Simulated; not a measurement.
# Simulated STM of Au(110)-(2x1)-La, longbridge site, part 3 of 3

Wanted: filled- and empty-state images of Au(110)-(2x1)-La, longbridge site.

Plane-wave DFT, PBE, built-in PAW (the session's first sound run).

So far, work function, upper face (eV): step 2 (relaxing the slab) 2.63.

## Step 3: Images and spectra (continued)

Level of this step: plane-wave DFT, PBE, built-in PAW; Tersoff-Hamann images.

Band density in the cb plane at fractional x = 0.500, with atoms of Au and La within 0.2 Å of it.

Ten steps, logarithmic in the rise over the least value, from '0' (0.000 Å⁻³) to '9' (0.080 Å⁻³), each cell a mean:
```
34445555433345555555677776432210000000000000
34457876543357765556666665432110000000000000
34468986543358876655555554432110000000000000
34468996543468986655443444332110000000000000
34458986444468976654333333322110000000000000
44456776444467876544322333321100000000000000
44445554434455665543222333221100000000000000
44444444434455565543222333221100000000000000
44445665434456766543322333221100000000000000
34457886444468876654333333322100000000000000
34458996543468986654433333322110000000000000
34468996543468986655544444332110000000000000
34467886543357875555666665432110000000000000
34456665443346655555677766432110000000000000
34444554433344555555568876532210000000000000
```
Columns run along c (16.0 Å, from fractional 0.32 to 0.94 of the cell), rows up along b (5.8 Å). Atoms in or near the plane, at fractional coordinates: Au at (0.39, 0.25), Au at (0.39, 0.75), Au at (0.51, 0.26), Au at (0.51, 0.74), La at (0.64, 0.00).

Band density in the cb plane at fractional x = 0.500, with atoms of Au and La within 0.2 Å of it.

Ten steps, logarithmic in the rise over the least value, from '0' (0.00 Å⁻³) to '9' (0.18 Å⁻³), each cell a mean:
```
33345554332345555555567766432100000000000000
33457776433357765555566654322100000000000000
33468986433368885554455544321100000000000000
33458996433468986544334443321100000000000000
33458997433468976543333333321100000000000000
33456775434467776543233333321100000000000000
33345554333455555432223333221100000000000000
33344444333445555432223333221100000000000000
33445665434456665432223333221100000000000000
33457886434468876543333333321100000000000000
33458996433469986544333443321100000000000000
33458996433468986554444443321100000000000000
33457886433367875555556654322100000000000000
33445665432345555555567665432100000000000000
33344444332334445555567776532100000000000000
```
Columns run along c (16.0 Å, from fractional 0.32 to 0.94 of the cell), rows up along b (5.8 Å). Atoms in or near the plane, at fractional coordinates: Au at (0.39, 0.25), Au at (0.39, 0.75), Au at (0.51, 0.26), Au at (0.51, 0.74), La at (0.64, 0.00).

By hand: a state at energy E under a flat barrier decays with κ = 0.512 √(barrier in eV) Å⁻¹. For the window at +0.2 V the mean barrier is 2.67 − (+0.10) = 2.57 eV, so κ = 0.82 Å⁻¹ for states at the zone centre; the fit gives 0.88 Å⁻¹. It is larger, as for states with momentum along the surface, which decay faster.

Over the biases and setpoints the corrugation runs from 0.27 to 1.7 Å.

## Step 4: The same run with other settings

A run with a changed input: it repeats the earlier run that gave the images with kpoints.mp_grid.grid from [14, 10, 1] to [4, 3, 1]; its output block differs too.

The input, input.yaml:

```yaml
crystal:
  lattice:
    - [4.08, 0.0, 0.0]
    - [0.0, 5.7699913345, 0.0]
    - [0.0, 0.0, 25.6114515225]
  atoms:
    - { symbol: Au, position: [0.0, 0.0, 0.3318827905] }
    - { symbol: Au, position: [0.0, 0.5, 0.3318827905] }
    - { symbol: Au, position: [0.5, 0.25, 0.3882051677] }
    - { symbol: Au, position: [0.5, 0.75, 0.3882051677] }
    - { symbol: Au, position: [0.0, 0.0, 0.4464390689] }
    - { symbol: Au, position: [0.0, 0.5, 0.4522548264] }
    - { symbol: Au, position: [0.5, 0.260330705, 0.5106845283] }
    - { symbol: Au, position: [0.5, 0.739669295, 0.5106845283] }
    - { symbol: Au, position: [0.0, 0.0, 0.5576001407] }
    - { symbol: Au, position: [0.0, 0.5, 0.6206596924] }
    - { symbol: La, position: [0.5, 0.0, 0.6355038111] }
kpoints:
  mp_grid: { grid: [4, 3, 1] }
hamiltonian:
  xc: pbe
scf:
  occupations: { method: fermi_dirac, width: 0.05 }
  convergence: { dr2_threshold: 1.0e-09 }
  n_extra_bands: 23
efield:
  axis: 3
  dipole_correction: true
  ramp_position: 0.97
  ramp_width: 0.06
output:
  band_densities: [{ e_range: [-0.7, 0] }, { e_range: [0, 0.7] }]
  write_potential: true
  write_density: true
  volumetric_format: npy
```

Run with:

```console
$ dft run input.yaml --threads 4 --pin off --max-ram 6144MiB --backend cpu --events-out ev --progress --plain --runs-dir out
```

Numbers of over 12 decimals in the logs are rounded to 6 here.

The program printed:

```text
[...]
Crystal: 11 atoms, lattice volume = 602.934 Å³
Basis set: ecut = 420 eV, 11791 PW (Γ)
Bands: 124, of which v1, the nominal top of the filled ones, is band 101 counted from 1 (100 counted from 0)
Symmetry: 4 space group operations
[...]
k-points: 6 of 12
[...]
SCF iter   1: F=—  HF=-137741.950805 eV  |F-HF|=—  |Δ(HF+E_count)|=         —  Δρ=2.92e-3  dr2=3.07e-1  ethr=1.77e-3  p=0.248 e·Å  D=7.43e-2 V/Å  ΔV_dip=-1.90 eV  dr2_dipole=1.18e-2  V_vac-E_F(+/−)=2.66/4.56 eV  ⟨swp⟩=7.0  Hψ=2926  notcnv=0  defer=8
[...]
SCF iter  12: F=-137741.953222 eV  HF=-137741.953222 eV  |F-HF|=6.11e-10  |Δ(HF+E_count)|=   2.24e-9  Δρ=1.85e-7  dr2=2.36e-10  ethr=1.00e-12  p=0.302 e·Å  D=9.06e-2 V/Å  ΔV_dip=-2.32 eV  dr2_dipole=5.57e-13  V_vac-E_F(+/−)=2.56/4.88 eV  ⟨swp⟩=12.7  Hψ=2119  notcnv=0
SCF 1 converged in 12 iterations: F = -137741.953222 eV  dr2 = 2.36e-10
[...]
SCF converged after 12 iterations
Free energy (F): -137741.953222 eV
[...]
Internal energy: -137741.903555 eV  (E = F + TS)
E sigma→0 (E₀):  -137741.928388 eV
Entropy (-TS):   -0.049667 eV (-4.515 meV/atom)
Fermi energy:    4.060394 eV
Dipole field:    D = 0.090626 V/Å  (p = 0.301969 e·Å, saw-weighted, corrected)
Work function:   Φ+ = 2.5582 eV   Φ− = 4.8793 eV
[...]
--- Band table (eV; the first three rows and the last of 6) ---
  k-point 0: bands = [... 97 lower, 2.7360, 3.7599, 4.0938, 4.3065, 4.6163, 4.6532, 4.7043, 4.9165, ... 19 higher]
  k-point 1: bands = [... 97 lower, 2.2122, 2.3277, 2.8290, 3.3792, 4.4498, 4.8388, 4.9662, 4.9942, ... 19 higher]
  k-point 2: bands = [... 97 lower, 2.8996, 3.4275, 4.0893, 4.1965, 4.3989, 4.8152, 4.8289, 4.9851, ... 19 higher]
  k-point 5: bands = [... 97 lower, 2.8581, 2.9980, 3.3965, 3.5976, 4.0393, 4.6655, 4.7745, 4.9070, ... 19 higher]
--- Band densities, each state counted as filled ---
  window                                       electrons  max residual (eV)  cut levels
  e_range: [-0.7, 0]                            3.000000             2.3e-6           0
  e_range: [0, 0.7]                             4.000000             7.3e-5           0
```

Wall time 21 s (4 threads of Arm Neoverse V1, shared host); peak memory 1.8 GiB.

```csv
quantity,this run,earlier run,difference
"work function, upper face (eV)",2.558,2.667,-0.11
"work function, lower face (eV)",4.879,4.994,-0.12
dipole along the normal (e·Å),0.3020,0.3028,-8.0e-4
decay constant at -0.7 V (Å⁻¹),0.9246,0.8790,0.046
"corrugation at -0.7 V, setpoint from 3.5 Å (Å)",0.3072,0.3869,-0.080
decay constant at +0.7 V (Å⁻¹),0.6646,0.7299,-0.065
"corrugation at +0.7 V, setpoint from 3.5 Å (Å)",0.7635,0.9187,-0.16
```

What moves beyond 0.01 in its unit (for the dipole 0.5 % and 5e-5 e·Å, for corrugations under 0.1 Å a tenth of their size): corrugation at +0.7 V, setpoint from 3.5 Å (-0.155 Å), work function, lower face (-0.115 eV), work function, upper face (-0.109 eV), corrugation at -0.7 V, setpoint from 3.5 Å (-0.0797 Å) and decay constant at +0.7 V (-0.0653 Å⁻¹), among others.

The change shows in the results, which are not taken further.

## Step 5: The same run with other settings

Another changed input: it repeats the earlier run that gave the images with kpoints.mp_grid.grid from [14, 10, 1] to [18, 12, 1], scf.occupations.method from fermi_dirac to gaussian, scf.occupations.width from 0.05 to 0.2 and scf.lower_state_search to off; its output block differs too.

Changes to input.yaml since step 4:

```diff
@@ -18,3 +18,3 @@
 kpoints:
-  mp_grid: { grid: [4, 3, 1] }
+  mp_grid: { grid: [18, 12, 1] }
 hamiltonian:
@@ -22,5 +22,6 @@
 scf:
-  occupations: { method: fermi_dirac, width: 0.05 }
+  occupations: { method: gaussian, width: 0.2 }
   convergence: { dr2_threshold: 1.0e-09 }
   n_extra_bands: 23
+  lower_state_search: "off"
 efield:
```

The program printed:

```text
[...]
Crystal: 11 atoms, lattice volume = 602.934 Å³
Basis set: ecut = 420 eV, 11791 PW (Γ)
Bands: 124, of which v1, the nominal top of the filled ones, is band 101 counted from 1 (100 counted from 0)
Symmetry: 4 space group operations
[...]
k-points: 70 of 216
[...]
SCF iter   1: F=—  HF=-137742.033406 eV  |F-HF|=—  |Δ(HF+E_count)|=         —  Δρ=2.05e-3  dr2=1.43e-1  ethr=1.77e-3  p=0.248 e·Å  D=7.43e-2 V/Å  ΔV_dip=-1.90 eV  dr2_dipole=1.34e-2  V_vac-E_F(+/−)=2.77/4.67 eV  ⟨swp⟩=6.5  Hψ=33533  notcnv=0
[...]
SCF iter  11: F=-137742.048540 eV  HF=-137742.048540 eV  |F-HF|=3.20e-10  |Δ(HF+E_count)|=   1.63e-9  Δρ=1.60e-7  dr2=2.19e-10  ethr=1.00e-12  p=0.303 e·Å  D=9.10e-2 V/Å  ΔV_dip=-2.33 eV  dr2_dipole=1.81e-11  V_vac-E_F(+/−)=2.67/5.00 eV  ⟨swp⟩=12.9  Hψ=28937  notcnv=0
SCF 1 converged in 11 iterations: F = -137742.048540 eV  dr2 = 2.19e-10
[...]
SCF converged after 11 iterations
Free energy (F): -137742.048540 eV
[...]
Internal energy: -137741.960734 eV  (E = F + TS)
E sigma→0 (E₀):  -137742.004637 eV
Entropy (-TS):   -0.087806 eV (-7.982 meV/atom)
Fermi energy:    3.956326 eV
Dipole field:    D = 0.090968 V/Å  (p = 0.303109 e·Å, saw-weighted, corrected)
Work function:   Φ+ = 2.6668 eV   Φ− = 4.9967 eV
[...]
--- Band table (eV; the first three rows and the last of 70) ---
  k-point 0: bands = [... 97 lower, 2.7184, 3.7534, 4.1244, 4.3163, 4.6081, 4.6335, 4.6730, 4.8551, ... 19 higher]
  k-point 1: bands = [... 97 lower, 2.7009, 3.4227, 3.7696, 4.1421, 4.5624, 4.7415, 4.8334, 4.9177, ... 19 higher]
  k-point 2: bands = [... 97 lower, 2.5529, 2.9432, 3.2100, 3.8170, 4.5813, 4.7446, 4.8500, 4.9312, ... 19 higher]
  k-point 69: bands = [... 97 lower, 2.7860, 2.9540, 3.1875, 3.8491, 4.3027, 4.3656, 4.3903, 4.9230, ... 19 higher]
--- Band densities, each state counted as filled ---
  window                                       electrons  max residual (eV)  cut levels
  e_range: [-0.7, 0]                            2.685185             3.5e-6           0
  e_range: [0, 0.7]                             3.805556             1.4e-4           0
```

Elapsed: 4.3 min, on 4 threads; peak memory 5.3 GiB; 17 min of CPU time.

```csv
quantity,this run,earlier run,difference
"work function, upper face (eV)",2.667,2.667,-3.8e-4
"work function, lower face (eV)",4.997,4.994,0.0022
dipole along the normal (e·Å),0.3031,0.3028,3.4e-4
decay constant at -0.7 V (Å⁻¹),0.8835,0.8790,0.0045
"corrugation at -0.7 V, setpoint from 3.5 Å (Å)",0.3993,0.3869,0.012
decay constant at +0.7 V (Å⁻¹),0.7287,0.7299,-0.0012
"corrugation at +0.7 V, setpoint from 3.5 Å (Å)",0.9071,0.9187,-0.012
```

What moves beyond 0.01 in its unit (for the dipole 0.5 % and 5e-5 e·Å, for corrugations under 0.1 Å a tenth of their size): corrugation at -0.7 V, setpoint from 3.5 Å (+0.0123 Å) and corrugation at +0.7 V, setpoint from 3.5 Å (-0.0116 Å).

The change shows in the results, which are not taken further.

## Step 6: Outcome

```json
{
 "work function": "2.67 eV",
 "filled states, sample bias -0.2 V, setpoint the mean density at 3.5 Å": "corrugation 0.64 Å, highest over Au",
 "filled states, sample bias -0.7 V, setpoint the mean density at 3.5 Å": "corrugation 0.39 Å, highest over Au",
 "filled states, sample bias -1.5 V, setpoint the mean density at 3.5 Å": "corrugation 0.27 Å, highest over Au",
 "empty states, sample bias +0.2 V, setpoint the mean density at 3.5 Å": "corrugation 0.81 Å, highest over Au",
 "empty states, sample bias +0.7 V, setpoint the mean density at 3.5 Å": "corrugation 0.92 Å, highest over Au",
 "empty states, sample bias +1.5 V, setpoint the mean density at 3.5 Å": "corrugation 1.7 Å, highest over La"
}
```

The bright spots lie over Au in the filled states and over Au or, by bias and height, over La in the empty states, with corrugations from 0.27 to 1.7 Å. Atoms moved by up to 1.6 Å in the relaxation, so the end structure is to be read from its coordinates and not from the name. Between 3 and 5 Å the density falls as exp(−2κz) with κ from 0.63 to 0.93 Å⁻¹, so the current drops by a factor of 3.5 to 6.4 per ångström. The Tersoff-Hamann model takes an s-wave tip and leaves out forces between tip and sample. The in-plane cell was held at the value typed in, not relaxed. Spin-orbit coupling is left out, which matters for the bands of elements this heavy.

[Logs are printed without paths, hosts, clocks, repeated set-up lines and the standing remarks that a program may print on its own settings, such as how far it seeks lower states.]

[Hosts, paths, dates, database ids (printed as entryN), source tags and the programs' standing remarks are cut or masked in the printed files.]
